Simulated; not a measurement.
Entries from a set of simulations; values are calculated unless marked as measured.

## Simulated STM of TiSi2N4, 2 layers, AA'

The cell holds 14 atoms: 8 N, 4 Si and 2 Ti. Its edges and angles: a = 2.917 Å, b = 2.917 Å, c = 33.520 Å, α = 90.0°, β = 90.0°, γ = 120.0°. Vacuum lies along c.

- method: plane-wave DFT, r2SCAN-D4, built-in PAW; Tersoff-Hamann images (and 2 further levels or steps)
- program: unnamed code
- settings of one run: cutoff 500 eV, 24×24×1 k-mesh, Fermi-Dirac occupations, smearing width 0.05 eV, surface TiSi2N4, 2 layers, AA', biases (-0.8, -2, -3, 0.8, 2, 3) V, heights (3.5) Å
- cost: 4 runs, 5.6 min in all on 4 threads of Arm Neoverse V2, shared host (the runs of this entry)
- notes: The program’s warnings: published levels not confirmed and xc potential rough in thin density. The outer anions sit over the metal atoms, one of several polytypes of such layers and not the lowest for every compound.
- filled states, sample bias -2 V, setpoint the mean density at 3.5 Å: corrugation 0.17 Å, highest over N
- filled states, sample bias -3 V, setpoint the mean density at 3.5 Å: corrugation 0.15 Å, highest over N
- empty states, sample bias +2 V, setpoint the mean density at 3.5 Å: corrugation 0.14 Å, highest over N
- empty states, sample bias +3 V, setpoint the mean density at 3.5 Å: corrugation 0.13 Å, highest over N

The bright spots lie over N in the filled states and over N in the empty states, with corrugations from 0.13 to 0.17 Å. Between 3 and 5 Å the density falls as exp(−2κz) with κ from 1.24 to 1.59 Å⁻¹, so the current drops by a factor of 12 to 24 per ångström.

[Hosts, paths, dates, database ids (printed as entryN), source tags and the programs' standing remarks are cut or masked in the printed files.]
